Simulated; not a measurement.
# The MXene Zr3N2 with O ends: bands and core levels, part 3 of 3

Aim: core-level components, unfolded bands and work function of the MXene Zr3N2 with O ends.

DFT, PBE, plane-wave PAW, default files, scalar-relativistic.

So far, work function, upper face (eV): step 2 (relaxing the atoms) 4.54; step 3 (layer-resolved bands, DOS and potential) 4.54.

### 4. Core holes

System of this step: Zr3N2O2. The cell holds 28 atoms: 8 O, 12 Zr and 8 N. Cell: a = 6.524 Å, b = 6.524 Å, c = 21.700 Å, α = 90.0°, β = 90.0°, γ = 120.0°. It derives from Zr3N2. How the cell was made: MXene sheet; termination: O; lattice typed at the start. Regions: L1, 4 atoms (4 O); L2, 4 atoms (4 Zr); L3, 4 atoms (4 N); in, 8 atoms (4 Zr and 4 N); rest, 8 atoms (4 Zr and 4 O). Vacuum lies along c.

XPS shifts tell sites apart. Each chosen atom gets a core hole in a self-consistent pass of its own, in a cell repeated 2×2×1 to part the hole from its images.

Input file input.yaml:

```yaml
crystal:
  lattice:
    - [6.5243731821, 0.0, 0.0]
    - [-3.2621865911, 5.6502729195, 0.0]
    - [0.0, 0.0, 21.7]
  atoms:
    - { symbol: O, position: [0.3333333333, 0.1666666667, 0.6672533227] }
    - { symbol: O, position: [0.3333333333, 0.6666666667, 0.6672533227] }
    - { symbol: O, position: [0.8333333333, 0.1666666667, 0.6672533227] }
    - { symbol: O, position: [0.8333333333, 0.6666666667, 0.6672533227] }
    - { symbol: Zr, position: [0.1666666667, 0.3333333333, 0.6228797502] }
    - { symbol: Zr, position: [0.1666666667, 0.8333333333, 0.6228797502] }
    - { symbol: Zr, position: [0.6666666667, 0.3333333333, 0.6228797502] }
    - { symbol: Zr, position: [0.6666666667, 0.8333333333, 0.6228797502] }
    - { symbol: "N", position: [0.0, 0.0, 0.5639348206] }
    - { symbol: "N", position: [0.0, 0.5, 0.5639348206] }
    - { symbol: "N", position: [0.5, 0.0, 0.5639348206] }
    - { symbol: "N", position: [0.5, 0.5, 0.5639348206] }
    - { symbol: Zr, position: [0.3333333333, 0.1666666667, 0.5] }
    - { symbol: Zr, position: [0.3333333333, 0.6666666667, 0.5] }
    - { symbol: Zr, position: [0.8333333333, 0.1666666667, 0.5] }
    - { symbol: Zr, position: [0.8333333333, 0.6666666667, 0.5] }
    - { symbol: "N", position: [0.1666666667, 0.3333333333, 0.4360651794] }
    - { symbol: "N", position: [0.1666666667, 0.8333333333, 0.4360651794] }
    - { symbol: "N", position: [0.6666666667, 0.3333333333, 0.4360651794] }
    - { symbol: "N", position: [0.6666666667, 0.8333333333, 0.4360651794] }
    - { symbol: Zr, position: [0.0, 0.0, 0.3771202498] }
    - { symbol: Zr, position: [0.0, 0.5, 0.3771202498] }
    - { symbol: Zr, position: [0.5, 0.0, 0.3771202498] }
    - { symbol: Zr, position: [0.5, 0.5, 0.3771202498] }
    - { symbol: O, position: [0.3333333333, 0.1666666667, 0.3327466773] }
    - { symbol: O, position: [0.3333333333, 0.6666666667, 0.3327466773] }
    - { symbol: O, position: [0.8333333333, 0.1666666667, 0.3327466773] }
    - { symbol: O, position: [0.8333333333, 0.6666666667, 0.3327466773] }
kpoints:
  mp_grid: { grid: [6, 6, 1] }
scf:
  occupations: { method: fermi_dirac, width: 0.05 }
  n_extra_bands: 8
hamiltonian:
  xc: pbe
  pseudopotentials: { kind: paw }
output:
  forces: true
  write_potential: true
  volumetric_format: []
  core_levels:
    shells: { "N": "1s", Zr: "3d", O: "1s" }
    counted_from: fermi_level
    add_spin: false
```

Run with:

```bash
dft run input.yaml --threads 4 --pin off --max-ram 6144MiB --backend cpu --events-out ev --progress --plain --runs-dir out
```

Numbers of over 12 decimals in the logs are rounded to 6 here.

What it wrote:

```text
[...]
Crystal: 28 atoms, lattice volume = 799.959 Å³
Basis set: ecut = 420 eV, 15589 PW (Γ), exchange–correlation on 90×90×300 points (8 copies of the dense FFT grid, shifted against one another)
Bands: 124, of which v1, the nominal top of the filled ones, is band 116 counted from 1 (115 counted from 0)
Symmetry: 48 space group operations
[...]
k-points: 7 of 36
[...]
SCF iter   1: F=—  HF=-57863.104321 eV  |F-HF|=—  |Δ(HF+E_count)|=         —  Δρ=3.79e-3  dr2=6.19e-1  ethr=1.77e-3  ⟨swp⟩=7.4  Hψ=4207  notcnv=0
[...]
SCF iter   8: F=-57863.031862 eV  HF=-57863.031862 eV  |F-HF|=5.53e-8  |Δ(HF+E_count)|=   3.99e-7  Δρ=1.59e-6  dr2=1.53e-8  ethr=4.31e-11  ⟨swp⟩=14.7  Hψ=8204  notcnv=0
SCF 1 converged in 8 iterations: F = -57863.031862 eV  dr2 = 1.53e-8
[...]
── core hole 1/4: 1s of O 0 ──
── 1s of O 0: 529.719 eV over the cell without the hole, in 12 iterations ──
── core hole 2/4: 3d of Zr 4 ──
── 3d of Zr 4: 179.641 eV over the cell without the hole, in 12 iterations ──
── core hole 3/4: 1s of N 8 ──
── 1s of N 8: 396.799 eV over the cell without the hole, in 11 iterations ──
── core hole 4/4: 3d of Zr 12 ──
── 3d of Zr 12: 178.677 eV over the cell without the hole, in 12 iterations ──
SCF converged after 8 iterations
Free energy (F): -57863.031862 eV
[...]
Internal energy: -57862.976034 eV  (E = F + TS)
E sigma→0 (E₀):  -57863.003948 eV
Entropy (-TS):   -0.055828 eV (-1.994 meV/atom)
Fermi energy:    3.997698 eV
[...]
--- Forces (eV/Å), atoms counted from 1 ---
  atom   1  O     -0.00000000    -0.00000000    -0.00043969
  atom   2  O     -0.00000000    -0.00000000    -0.00043969
  atom   3  O      0.00000000    -0.00000000    -0.00043969
  atom   4  O     -0.00000000     0.00000000    -0.00043969
  atom   5  Zr     0.00000000    -0.00000000    -0.00034527
  atom   6  Zr    -0.00000000    -0.00000000    -0.00034527
  atom   7  Zr    -0.00000000    -0.00000000    -0.00034527
  atom   8  Zr    -0.00000000    -0.00000000    -0.00034527
  atom   9  N     -0.00000000    -0.00000000    -0.00000281
  atom  10  N     -0.00000000    -0.00000000    -0.00000281
  atom  11  N     -0.00000000    -0.00000000    -0.00000281
  atom  12  N     -0.00000000    -0.00000000    -0.00000281
  atom  13  Zr    -0.00000000     0.00000000    -0.00000000
  atom  14  Zr     0.00000000    -0.00000000    -0.00000000
  atom  15  Zr    -0.00000000    -0.00000000    -0.00000000
  atom  16  Zr    -0.00000000    -0.00000000     0.00000000
  atom  17  N      0.00000000     0.00000000     0.00000281
  atom  18  N      0.00000000     0.00000000     0.00000281
  atom  19  N      0.00000000     0.00000000     0.00000281
  atom  20  N      0.00000000     0.00000000     0.00000281
  atom  21  Zr     0.00000000     0.00000000     0.00034527
  atom  22  Zr     0.00000000     0.00000000     0.00034527
  atom  23  Zr     0.00000000     0.00000000     0.00034527
  atom  24  Zr    -0.00000000     0.00000000     0.00034527
  atom  25  O      0.00000000     0.00000000     0.00043969
  atom  26  O     -0.00000000     0.00000000     0.00043969
  atom  27  O     -0.00000000     0.00000000     0.00043969
  atom  28  O     -0.00000000     0.00000000     0.00043969
  max |Σ_I F_I| component: 7.34e-17 eV/Å
--- Band table (eV; the first three rows and the last of 7) ---
  k-point 0: bands = [... 112 lower, 2.2542, 2.2542, 2.2542, 3.9894, 4.0662, 4.0662, 4.4540, 4.4540, ... 4 higher]
  k-point 1: bands = [... 112 lower, 2.3107, 2.5686, 2.5686, 3.7689, 4.2367, 4.2781, 4.4987, 4.6127, ... 4 higher]
  k-point 2: bands = [... 112 lower, 2.4876, 3.2558, 3.2558, 3.2827, 4.6000, 4.6419, 4.7237, 4.9077, ... 4 higher]
  k-point 6: bands = [... 112 lower, 3.7468, 3.7468, 3.7468, 3.7703, 3.7703, 3.7703, 4.6438, 4.6438, ... 4 higher]
--- Core levels from the Fermi level (as output.core_levels.counted_from types it; a hole's nearest image at 6.5 Å) ---
  the holes have no spin, as output.core_levels.add_spin types it
  atom         alike  shell      binding/eV   shift/eV difference/eV images/eV   SCF
  O 0              8     1s         529.719     +0.000       529.719         –    12
  Zr 4             8     3d         179.641     +0.000       179.641         –    12
  N 8              8     1s         396.799     +0.000       396.799         –    11
  Zr 12            4     3d         178.677     -0.964       178.677         –    12
  the dataset of O with a 1s hole: scattering error 0.001 eV (0.001 eV in the local channel); free atom: scalar-relativistic, large and small components
  the dataset of Zr with a 3d hole: scattering error 0.000 eV; free atom: scalar-relativistic, large and small components
  the two lines of Zr's 3d: 3d3/2 +1.430 eV and 3d5/2 -0.953 eV off its levels, 2 : 3 in strength
  the dataset of N with a 1s hole: scattering error 0.002 eV (0.002 eV in the local channel); free atom: scalar-relativistic, large and small components
```

The job ended after 2.6 min (4 threads of Arm Neoverse V1, shared host; peak memory 2.9 GiB; 10 min of CPU time).

Numbers from this step:

* free energy: -57863.0319 eV
* energy at zero smearing: -57863.0039 eV
* smearing term TS: 0.05583 eV
* symmetry operations: 48

Each level is the free energy with the hole less that without it. The electron goes to the Fermi level, so the difference is a binding energy from E_F. The hole's nearest image is 6.5 Å away, and the holes carry no spin, so absolute levels are rough.

```tsv
atom	region	shell	level (eV)	shift (eV)	potential at nucleus, shift (V)	j lines (eV)	doubts
O1	layer 1	1s	529.72	-	+0.00	-	-
Zr5	layer 2	3d	179.64	+0.96	+0.56	181.07 / 178.69	-
N9	layer 3	1s	396.80	-	+0.00	-	-
Zr13	inner group	3d	178.68	+0.00	+0.00	180.11 / 177.72	-
```

Levels of p, d and f shells are means over their two j lines, weighted by degeneracy; the splitting comes from the atom's own solve. Shifts count from the last listed atom of each element. A higher potential at the nucleus binds core electrons more tightly, so that column is a rough initial-state shift.

The Zr 3d lines of the listed atoms alone (other atoms of the cell aren't counted), as Gaussians 0.3 eV wide, no depth weighting. Intensity against Zr 3d level; read off at these points:

```tsv
Zr 3d level (eV)	intensity (%)
177.00	0
177.20	0.0224
177.40	4.04
177.60	62.3
177.71	99.4
177.80	83.5
178.00	9.66
178.20	0.170
178.40	7.84
178.60	78.7
178.69	99.8
178.80	67.9
179.00	5.10
179.20	0.0315
179.40	0
179.60	0.0256
179.80	3.76
180.00	46.9
180.10	66.6
180.20	50.9
180.40	4.80
180.60	0.115
180.80	7.13
181.00	57.2
181.08	66.4
181.20	39.8
181.40	2.37
181.60	0.0128
181.80	0
```

### 5. Summary of results

```
work function                                                   : 4.54 eV
Zr core shifts among the listed atoms, from the last listed one : +0.00 to +0.96 eV
```

The Fermi level of the MXene Zr3N2 with O ends lies 4.54 eV below the vacuum. Core shifts: Zr +0.00 to +0.96 eV. Among the sites run, the most bound Zr 3d level is that of Zr5 (layer 2), bonded to 3 O and 3 N; the least bound, 0.96 eV shallower, that of Zr13 (inner group), bonded to 6 N. That is the order that electronegative neighbours give as a rule, though screening of the hole enters too. At 1486.7 eV the valence spectrum has its highest listed peaks within 13 eV at 0.2 eV (Zr 4d), 0.7 eV (Zr 4d), 1.2 eV (Zr 4d), 4.5 eV (Zr 4d) and 5.8 eV (Zr 4d), and the deeper Zr 4p line at 28.1 eV is higher still (without the spin–orbit splitting that a measurement shows). The shell named is the one with most of the intensity, cross sections included, not always the one with most states there. Small or evenly spaced maxima in the DOS and spectra can be ripples of the k-mesh.

[Logs are printed without paths, hosts, clocks, repeated set-up lines and the standing remarks that a program may print on its own settings, such as how far it seeks lower states.]

[Hosts, paths, dates, database ids (printed as entryN), source tags and the programs' standing remarks are cut or masked in the printed files.]

[Maps of the electrostatic potential energy from the program leave out the sawtooth potential of an applied field or a dipole correction, so their vacuum need not be flat; work functions include it.]
